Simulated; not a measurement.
# Simulated STM of Au(110)-(3x1)-Ag surface alloy, part 2 of 3

Aim: Tersoff-Hamann images and vacuum spectra of Au(110)-(3x1)-Ag surface alloy.

Plane-wave DFT, LDA, built-in PAW (the session's first sound run).

So far, work function, upper face (eV): step 2 (relaxing the slab) 5.11.

## 3. Images and spectra

This step: plane-wave DFT, LDA, built-in PAW; Tersoff-Hamann images.

In the Tersoff-Hamann model the current follows the density of the states between the Fermi level and the bias, at the tip's place. That density is a faint tail, so the mesh is dense, empty bands are added and converged tightly, and narrow windows give the spectrum.

Contents of input.yaml:

```yaml
crystal:
  lattice:
    - [4.08, 0.0, 0.0]
    - [0.0, 8.6549870017, 0.0]
    - [0.0, 0.0, 23.2139913345]
  atoms:
    - { symbol: Au, position: [0.0, 1.7e-09, 0.3661584894] }
    - { symbol: Au, position: [0.0, 0.3333333317, 0.3661584894] }
    - { symbol: Au, position: [0.0, 0.6666666667, 0.3661584894] }
    - { symbol: Au, position: [0.5, 0.1666666667, 0.4282976456] }
    - { symbol: Au, position: [0.5, 0.5000000017, 0.4282976456] }
    - { symbol: Au, position: [0.5, 0.8333333317, 0.4282976456] }
    - { symbol: Au, position: [0.0, -0.0007987122, 0.4867671095] }
    - { symbol: Au, position: [0.0, 0.3341320455, 0.4867671095] }
    - { symbol: Au, position: [0.0, 0.6666666667, 0.4891007949] }
    - { symbol: Au, position: [0.5, 0.1666666667, 0.5531379808] }
    - { symbol: Au, position: [0.5, 0.5016217914, 0.5541348623] }
    - { symbol: Au, position: [0.5, 0.831711542, 0.5541348623] }
    - { symbol: Au, position: [0.0, 0.0002548336, 0.6049227428] }
    - { symbol: Au, position: [0.0, 0.3330784997, 0.6049227428] }
    - { symbol: Ag, position: [0.0, 0.6666666667, 0.6083615378] }
kpoints:
  mp_grid: { grid: [14, 8, 1] }
hamiltonian:
  xc: lda
scf:
  occupations: { method: fermi_dirac, width: 0.05 }
  convergence: { dr2_threshold: 1.0e-09 }
  n_extra_bands: 30
efield:
  axis: 3
  dipole_correction: true
  ramp_position: 0.97
  ramp_width: 0.06
output:
  band_densities:
    - { e_range: [-0.3, 0] }
    - { e_range: [-1.0, 0] }
    - { e_range: [-2.0, 0] }
    - { e_range: [0, 0.3] }
    - { e_range: [0, 1.0] }
    - { e_range: [0, 2.0] }
    - { e_range: [-2.0, -1.8] }
    - { e_range: [-1.8, -1.6] }
    - { e_range: [-1.6, -1.4] }
    - { e_range: [-1.4, -1.2] }
    - { e_range: [-1.2, -1.0] }
    - { e_range: [-1.0, -0.8] }
    - { e_range: [-0.8, -0.6] }
    - { e_range: [-0.6, -0.4] }
    - { e_range: [-0.4, -0.2] }
    - { e_range: [-0.2, 0.0] }
    - { e_range: [0.0, 0.2] }
    - { e_range: [0.2, 0.4] }
    - { e_range: [0.4, 0.6] }
    - { e_range: [0.6, 0.8] }
    - { e_range: [0.8, 1.0] }
    - { e_range: [1.0, 1.2] }
    - { e_range: [1.2, 1.4] }
    - { e_range: [1.4, 1.6] }
    - { e_range: [1.6, 1.8] }
    - { e_range: [1.8, 2.0] }
  band_residual_tolerance: 0.0001
  dos: { projected: true, e_range: [-5, 4] }
  write_potential: true
  write_density: true
  volumetric_format: npy
```

Launch:

```sh
$ dft run input.yaml --threads 4 --pin off --max-ram 12288MiB --backend cpu --events-out ev --progress --plain --runs-dir out
```

Numbers of over 12 decimals in the logs are rounded to 6 here.

The program printed:

```text
[...]
Crystal: 15 atoms, lattice volume = 819.741 Å³
Basis set: ecut = 420 eV, 15949 PW (Γ)
Bands: 173, of which v1, the nominal top of the filled ones, is band 143 counted from 1 (142 counted from 0)
Symmetry: 4 space group operations
[...]
k-points: 40 of 112
[...]
SCF iter   1: F=—  HF=-187561.213749 eV  |F-HF|=—  |Δ(HF+E_count)|=         —  Δρ=5.16e-3  dr2=3.82e-1  ethr=1.77e-3  p=0.041 e·Å  D=9.10e-3 V/Å  ΔV_dip=-0.21 eV  dr2_dipole=1.12e-2  V_vac-E_F(+/−)=4.78/4.99 eV  ⟨swp⟩=7.8  Hψ=30221  notcnv=0  defer=412
[...]
SCF iter  10: F=-187561.156426 eV  HF=-187561.156426 eV  |F-HF|=4.07e-10  |Δ(HF+E_count)|=   1.18e-8  Δρ=1.38e-7  dr2=2.21e-10  ethr=1.00e-12  p=0.046 e·Å  D=1.02e-2 V/Å  ΔV_dip=-0.24 eV  dr2_dipole=3.76e-13  V_vac-E_F(+/−)=5.12/5.35 eV  ⟨swp⟩=24.8  Hψ=33308  notcnv=0
SCF 1 converged in 10 iterations: F = -187561.156426 eV  dr2 = 2.21e-10
[...]
SCF converged after 10 iterations
Free energy (F): -187561.156426 eV
[...]
Internal energy: -187561.116723 eV  (E = F + TS)
E sigma→0 (E₀):  -187561.136574 eV
Entropy (-TS):   -0.039703 eV (-2.647 meV/atom)
Fermi energy:    2.604503 eV
Dipole field:    D = 0.010210 V/Å  (p = 0.046254 e·Å, saw-weighted, corrected)
Work function:   Φ+ = 5.1172 eV   Φ− = 5.3543 eV
[...]
--- Band table (eV; the first three rows and the last of 40) ---
  k-point 0: bands = [... 139 lower, 1.0320, 1.1259, 1.4052, 2.5712, 2.6305, 3.3570, 4.9997, 5.3739, ... 26 higher]
  k-point 1: bands = [... 139 lower, 1.0489, 1.0898, 1.4255, 2.2818, 3.0115, 3.3973, 4.9013, 5.0276, ... 26 higher]
  k-point 2: bands = [... 139 lower, 1.3656, 1.4804, 1.6209, 2.0404, 3.4803, 3.5434, 4.1374, 4.6152, ... 26 higher]
  k-point 39: bands = [... 139 lower, 1.7802, 1.8433, 2.3098, 2.4445, 2.9321, 3.1421, 3.6911, 3.8363, ... 26 higher]
--- Band densities, each state counted as filled ---
  window                                       electrons  max residual (eV)  cut levels
  e_range: [-0.3, 0]                            1.250000             3.3e-6           0
  e_range: [-1, 0]                              4.642857             3.3e-6           0
  e_range: [-2, 0]                             21.267857             3.3e-6           0
  e_range: [0, 0.3]                             1.553571             2.2e-5           0
  e_range: [0, 1]                               4.910714             3.3e-5           0
  e_range: [0, 2]                              10.339286             3.3e-5           0
  e_range: [-2, -1.8]                           7.017857             1.8e-6           0
  e_range: [-1.8, -1.6]                         5.910714             1.8e-6           0
  e_range: [-1.6, -1.4]                         1.696429             1.6e-6           0
  e_range: [-1.4, -1.2]                         0.928571             1.5e-6           0
  e_range: [-1.2, -1]                           1.071429             2.0e-6           0
  e_range: [-1, -0.8]                           1.089286             2.2e-6           0
  e_range: [-0.8, -0.6]                         1.232143             2.0e-6           0
  e_range: [-0.6, -0.4]                         0.714286             1.8e-6           0
  e_range: [-0.4, -0.2]                         1.017857             1.7e-6           0
  e_range: [-0.2, 0]                            0.589286             3.3e-6           0
  e_range: [0, 0.2]                             1.232143             1.6e-5           0
  e_range: [0.2, 0.4]                           0.678571             2.2e-5           0
  e_range: [0.4, 0.6]                           0.785714             3.3e-5           0
  e_range: [0.6, 0.8]                           1.160714             2.8e-5           0
  e_range: [0.8, 1]                             1.053571             2.7e-5           0
  e_range: [1, 1.2]                             1.214286             1.9e-5           0
  e_range: [1.2, 1.4]                           1.000000             1.5e-5           0
  e_range: [1.4, 1.6]                           1.178571             2.9e-5           0
  e_range: [1.6, 1.8]                           1.107143             1.7e-5           0
  e_range: [1.8, 2]                             0.928571             1.8e-5           0
```

Run time: 5.2 min. Hardware: 4 threads of Arm Neoverse V1, shared host; peak memory 6.7 GiB.

In the SCF lines HF is the Harris–Foulkes energy and dr2 the Hartree energy of the density residual, in eV; the loop may stop once dr2 is under the threshold and the program's other checks hold. Hψ counts applications of the Hamiltonian.

This step gave:

- energy at zero smearing: -187561.1366 eV
- work function, upper face: 5.117 eV
- work function, lower face: 5.354 eV
- dipole along the normal: 0.04625 e·Å
- decay constant at -0.3 V: 1.302 Å⁻¹
- decay constant at -1 V: 1.294 Å⁻¹
- decay constant at -2 V: 1.302 Å⁻¹
- decay constant at +0.3 V: 1.311 Å⁻¹
- decay constant at +1 V: 1.114 Å⁻¹
- decay constant at +2 V: 1.067 Å⁻¹
- step between the vacuum levels: -0.2370 eV

Tip height over the top atom over a1 and a2. Constant current at the density 6.216e-04 e/Å^3, sample bias +1 V.

Values in Å, 12 rows by 16 columns, each cell a mean:
```
2.69 2.68 2.64 2.58 2.50 2.40 2.31 2.23 2.22 2.26 2.35 2.45 2.54 2.61 2.66 2.69
2.64 2.63 2.59 2.53 2.45 2.36 2.27 2.20 2.19 2.23 2.31 2.40 2.49 2.56 2.61 2.64
2.64 2.62 2.59 2.53 2.46 2.37 2.29 2.23 2.22 2.26 2.33 2.41 2.49 2.56 2.61 2.63
2.67 2.66 2.62 2.57 2.50 2.42 2.34 2.29 2.27 2.31 2.38 2.46 2.53 2.60 2.64 2.67
2.66 2.65 2.61 2.56 2.48 2.40 2.33 2.27 2.26 2.29 2.36 2.44 2.52 2.58 2.63 2.66
2.63 2.62 2.58 2.52 2.44 2.36 2.27 2.21 2.20 2.24 2.31 2.40 2.48 2.55 2.60 2.63
2.66 2.65 2.61 2.55 2.47 2.38 2.28 2.21 2.20 2.24 2.33 2.42 2.51 2.58 2.63 2.66
2.71 2.69 2.65 2.59 2.51 2.42 2.32 2.24 2.22 2.27 2.36 2.46 2.55 2.62 2.67 2.70
2.67 2.66 2.62 2.56 2.47 2.38 2.28 2.20 2.18 2.23 2.32 2.42 2.51 2.59 2.64 2.67
2.61 2.59 2.55 2.49 2.40 2.30 2.19 2.11 2.09 2.15 2.24 2.35 2.44 2.52 2.57 2.60
2.63 2.61 2.57 2.51 2.43 2.33 2.22 2.14 2.12 2.18 2.27 2.37 2.47 2.54 2.60 2.63
2.70 2.68 2.64 2.58 2.50 2.40 2.30 2.23 2.21 2.26 2.35 2.45 2.54 2.61 2.66 2.69
```
Columns: a1 from 0 to 0.967; rows upwards: a2 from 0 to 0.967.

Tip height over the top atom over a1 and a2. Constant current at the density 2.279e-05 e/Å^3, sample bias +1 V.

Ten even steps from '0' (3.83 Å) to '9' (4.10 Å), each cell a mean:
```
999988766543322222334566788999
999988766543322222334566788999
999988766543322222334566788999
999988766544332223344566788999
999988776554333333345567788999
999998876654433333445667889999
999998876655443334455667889999
999998876655443334455667889999
999998876654433333445667889999
999988776554333333345567788999
999988766544332223344566788999
999988766543322222334566788999
999988766543322222334566788999
999988766543322222334566788999
999887765443221112234456778899
888877655432211111223455677888
888776654322100000122345667788
777766544321100000112344566777
777766554321100000112345566777
888776654322100000122345667788
888877665432211111223456677888
999887765443221112234456778899
```
Columns: a1 from 0 to 0.967; rows upwards: a2 from 0 to 0.967.

Tip height over the top atom over a1 and a2. Constant current at the density 9.474e-05 e/Å^3, sample bias +2 V.

Ten even steps from '_' (3.76 Å) to '@' (4.14 Å), each cell a mean:
```
@@%%%%%%%%####**++++==----::::::::::----==++++**####%%%%%%%%
@@@@%%%%%%####****++====--::::::::::--====++****####%%%%%%@@
@@@@@@%%%%%%##****++====------::------====++****##%%%%%%@@@@
@@@@@@@@%%%%####**++++====----------====++++**####%%%%@@@@@@
@@@@@@@@%%%%%%##****++++====------====++++****##%%%%%%@@@@@@
@@@@@@@@@@%%%%####**++++==============++++**####%%%%@@@@@@@@
@@@@@@@@@@%%%%####****++++==========++++****####%%%%@@@@@@@@
@@@@@@@@@@%%%%####****++++==========++++****####%%%%@@@@@@@@
@@@@@@@@@@%%%%####**++++==============++++**####%%%%@@@@@@@@
@@@@@@@@%%%%%%##****++++====------====++++****##%%%%%%@@@@@@
@@@@@@@@%%%%####**++++====----------====++++**####%%%%@@@@@@
@@@@@@%%%%%%##****++====----::::::----====++****##%%%%%%@@@@
@@@@%%%%%%####****++==----::::::::::----==++****####%%%%%%@@
%%%%%%%%%%####**++++==--::::::::::::::--==++++**####%%%%%%%%
%%%%%%%%####****++==----::..........::----==++****####%%%%%%
%%%%######****++====--::......__......::--====++****######%%
########****++++==--::::..__________..::::--==++++****######
######******++====--::....__________....::--====++******####
######******++====--::....__________....::--====++******####
########****++++==--::::..__________..::::--==++++****######
%%%%%%####****++====--::......__......::--====++****####%%%%
%%%%%%%%####****++==----::..........::----==++****####%%%%%%
```
Columns: a1 from 0 to 0.967; rows upwards: a2 from 0 to 0.967.

Tip height over the top atom over a1 and a2. Constant current at the density 2.265e-06 e/Å^3, sample bias -0.3 V.

Ten even steps from '_' (3.86 Å) to '@' (4.11 Å), each cell a mean:
```
@@@@@@@@@@%%####**++====----::::::----====++**####%%@@@@@@@@
@@@@@@@@%%%%##****++==----::::::::::----==++****##%%%%@@@@@@
%%%%%%%%%%##****++====--::::::..::::::--====++****##%%%%%%%%
%%%%%%####****++====--::::..........::::--====++****####%%%%
########****++++==----::::..........::::----==++++****######
########****++++==----::::..........::::----==++++****######
########****++++==----::::..........::::----==++++****######
########****++++==----::::..........::::----==++++****######
########****++++==----::::..........::::----==++++****######
########****++++==----::::..........::::----==++++****######
%%%%%%####****++====--::::..........::::--====++****####%%%%
@@%%%%%%%%##****++====--::::::::::::::--====++****##%%%%%%%%
@@@@@@@@%%%%##****++==----::::::::::----==++****##%%%%@@@@@@
@@@@@@@@@@%%####**++====----::::::----====++**####%%@@@@@@@@
@@@@@@@@%%%%####**++==----::::::::::----==++**####%%%%@@@@@@
@@@@@@%%%%####**++====--::::......::::--====++**####%%%%@@@@
%%%%%%%%####**++==----::....______....::----==++**####%%%%%%
%%######****++++==--::....__________....::--==++++****######
%%########**++++==--::....__________....::--==++++**########
%%%%%%%%####**++====--::....______....::--====++**####%%%%%%
@@@@@@%%%%####**++====--::::......::::--====++**####%%%%@@@@
@@@@@@@@%%%%####**++==----::::::::::----==++**####%%%%@@@@@@
```
Columns: a1 from 0 to 0.967; rows upwards: a2 from 0 to 0.967.

Density over a1 and a2. Constant height 4 Å over the top atom, sample bias +1 V.

Values in units of 1e-5 e/Å³, 12 rows by 16 columns, each cell a mean:
```
2.8 2.7 2.6 2.5 2.3 2.1 1.9 1.8 1.8 1.9 2.0 2.2 2.3 2.5 2.7 2.8
2.8 2.7 2.6 2.4 2.3 2.1 2.0 1.9 1.9 1.9 2.0 2.2 2.4 2.5 2.7 2.8
2.8 2.8 2.6 2.5 2.3 2.2 2.0 1.9 1.9 2.0 2.1 2.2 2.4 2.6 2.7 2.8
2.9 2.8 2.7 2.5 2.4 2.2 2.1 2.0 2.0 2.0 2.1 2.3 2.5 2.6 2.8 2.8
2.8 2.8 2.7 2.5 2.4 2.2 2.1 2.0 2.0 2.0 2.1 2.3 2.4 2.6 2.7 2.8
2.8 2.7 2.6 2.5 2.3 2.1 2.0 1.9 1.9 1.9 2.1 2.2 2.4 2.5 2.7 2.8
2.8 2.7 2.6 2.5 2.3 2.1 1.9 1.9 1.8 1.9 2.0 2.2 2.4 2.5 2.7 2.8
2.8 2.7 2.6 2.4 2.2 2.1 1.9 1.8 1.8 1.9 2.0 2.1 2.3 2.5 2.7 2.8
2.7 2.6 2.5 2.3 2.1 2.0 1.8 1.7 1.7 1.8 1.9 2.0 2.2 2.4 2.6 2.6
2.5 2.5 2.4 2.2 2.0 1.9 1.7 1.6 1.6 1.7 1.8 1.9 2.1 2.3 2.4 2.5
2.6 2.5 2.4 2.2 2.1 1.9 1.8 1.7 1.6 1.7 1.8 2.0 2.1 2.3 2.5 2.6
2.7 2.7 2.5 2.4 2.2 2.0 1.9 1.8 1.7 1.8 1.9 2.1 2.3 2.5 2.6 2.7
```
Columns: a1 from 0 to 0.967; rows upwards: a2 from 0 to 0.967.

Table of local density of states 4 A over the top atom by energy, zero at the Fermi level; values in e/(Å³ eV):

| energy (eV) | mean over the cell | over Ag (atom 15) | over Au (atom 13) |
| --- | --- | --- | --- |
| -1.90 | 2.2e-6 | 3.9e-6 | 3.9e-6 |
| -1.70 | 2.9e-6 | 2.7e-6 | 6.1e-6 |
| -1.50 | 8.8e-7 | 7.8e-7 | 1.7e-6 |
| -1.30 | 2.3e-6 | 2.2e-6 | 3.3e-6 |
| -1.10 | 2.6e-5 | 3.1e-5 | 3.4e-5 |
| -0.90 | 1.3e-5 | 1.6e-5 | 1.8e-5 |
| -0.70 | 1.3e-5 | 1.3e-5 | 1.6e-5 |
| -0.50 | 8.8e-6 | 1.0e-5 | 1.1e-5 |
| -0.30 | 1.1e-5 | 1.4e-5 | 1.6e-5 |
| -0.10 | 4.2e-6 | 4.6e-6 | 5.1e-6 |
| 0.10 | 1.0e-5 | 1.3e-5 | 1.4e-5 |
| 0.30 | 3.8e-6 | 3.1e-6 | 4.9e-6 |
| 0.50 | 8.9e-6 | 1.2e-5 | 1.3e-5 |
| 0.70 | 2.7e-5 | 3.2e-5 | 3.4e-5 |
| 0.90 | 6.4e-5 | 8.4e-5 | 7.4e-5 |
| 1.10 | 7.5e-5 | 9.7e-5 | 9.0e-5 |
| 1.30 | 6.3e-5 | 8.1e-5 | 8.1e-5 |
| 1.50 | 7.5e-5 | 1.1e-4 | 8.6e-5 |
| 1.70 | 7.4e-5 | 1.1e-4 | 8.7e-5 |
| 1.90 | 7.3e-5 | 1.1e-4 | 1.0e-4 |

States from -2 to 0 eV. Planar mean of the window's density against height over the top atom:

| height over the top atom (Å) | planar mean of the window's density (e/Å³) |
| --- | --- |
| 1.50 | 0.00832 |
| 1.75 | 0.00477 |
| 2.00 | 0.00265 |
| 2.25 | 0.00145 |
| 2.50 | 7.9e-4 |
| 2.75 | 4.2e-4 |
| 3.00 | 2.2e-4 |
| 3.25 | 1.2e-4 |
| 3.50 | 6.2e-5 |
| 3.75 | 3.3e-5 |
| 4.00 | 1.7e-5 |
| 4.25 | 8.8e-6 |
| 4.50 | 4.6e-6 |
| 4.75 | 2.4e-6 |
| 5.00 | 1.2e-6 |
| 5.25 | 6.4e-7 |
| 5.50 | 3.3e-7 |
| 5.75 | 1.7e-7 |
| 6.00 | 8.8e-8 |
| 6.25 | 4.6e-8 |
| 6.50 | 2.4e-8 |
| 6.75 | 1.2e-8 |
| 7.00 | 6.4e-9 |
| 7.25 | 3.4e-9 |

Projected DOS per atom over height of the atomic layer and energy from the Fermi level. Layers: Au3 Au3 Au3 Au3 AgAu2 from below.

Ten even steps from '0' (0.10 states/eV) to '9' (3.27 states/eV), each cell a mean:
```
00000
00000
00000
00000
00000
00000
00000
00000
00000
00000
00000
00000
10000
32322
97666
96378
85567
94647
63337
86668
57767
57466
```
Columns: height of the atomic layer (Å) from 8.5 to 14.1 (not evenly spaced); rows upwards: energy from the Fermi level (eV) from -4.97 to 3.92.

Band density in the cb plane at fractional x = 0.000, with atoms of Au and Ag within 0.2 Å of it.

Ten steps, logarithmic in the rise over the least value, from '0' (0.00 × 1e-2 Å⁻³) to '9' (3.29 × 1e-2 Å⁻³), each cell a mean:
```
12457789763467987643689776531000000000000000
12356678643356666533567665431000000000000000
11345566543344344433455554321000000000000000
01244555543344444433445554321000000000000000
01345566543344444433445554321000000000000000
12345677643345555443456554321000000000000000
12356689753457887643478755421000000000000000
12457789863467997643589865421000000000000000
12356689753456887543468755421000000000000000
12345677643345445433445554321000000000000000
01345555543344444433445554321000000000000000
01245555543344444433455554321000000000000000
12345666543344344433456555321000000000000000
12356678653456776533567665431000000000000000
12457789863468998643789776532000000000000000
12467789863478998633789776532000000000000000
12356678653457776533578666431000000000000000
12345666543344444433456655421000000000000000
11345565543334444333445554321000000000000000
11345565543344444433455554321000000000000000
12345667543345444433456665421000000000000000
12456678653467776533578666431000000000000000
12467789863478998643799776532000000000000000
```
Columns run along c (16.0 Å, from fractional 0.26 to 0.95 of the cell), rows up along b (8.7 Å). Atoms in or near the plane, at fractional coordinates: Au at (0.37, 0.00), Au at (0.37, 0.33), Au at (0.37, 0.67), Au at (0.49, 0.00), Au at (0.49, 0.33), Au at (0.49, 0.67), Au at (0.60, 0.00), Au at (0.60, 0.33), Ag at (0.61, 0.67).

[end of part 2 of 3]

[Logs are printed without paths, hosts, clocks, repeated set-up lines and the standing remarks that a program may print on its own settings, such as how far it seeks lower states.]

[Hosts, paths, dates, database ids (printed as entryN), source tags and the programs' standing remarks are cut or masked in the printed files.]
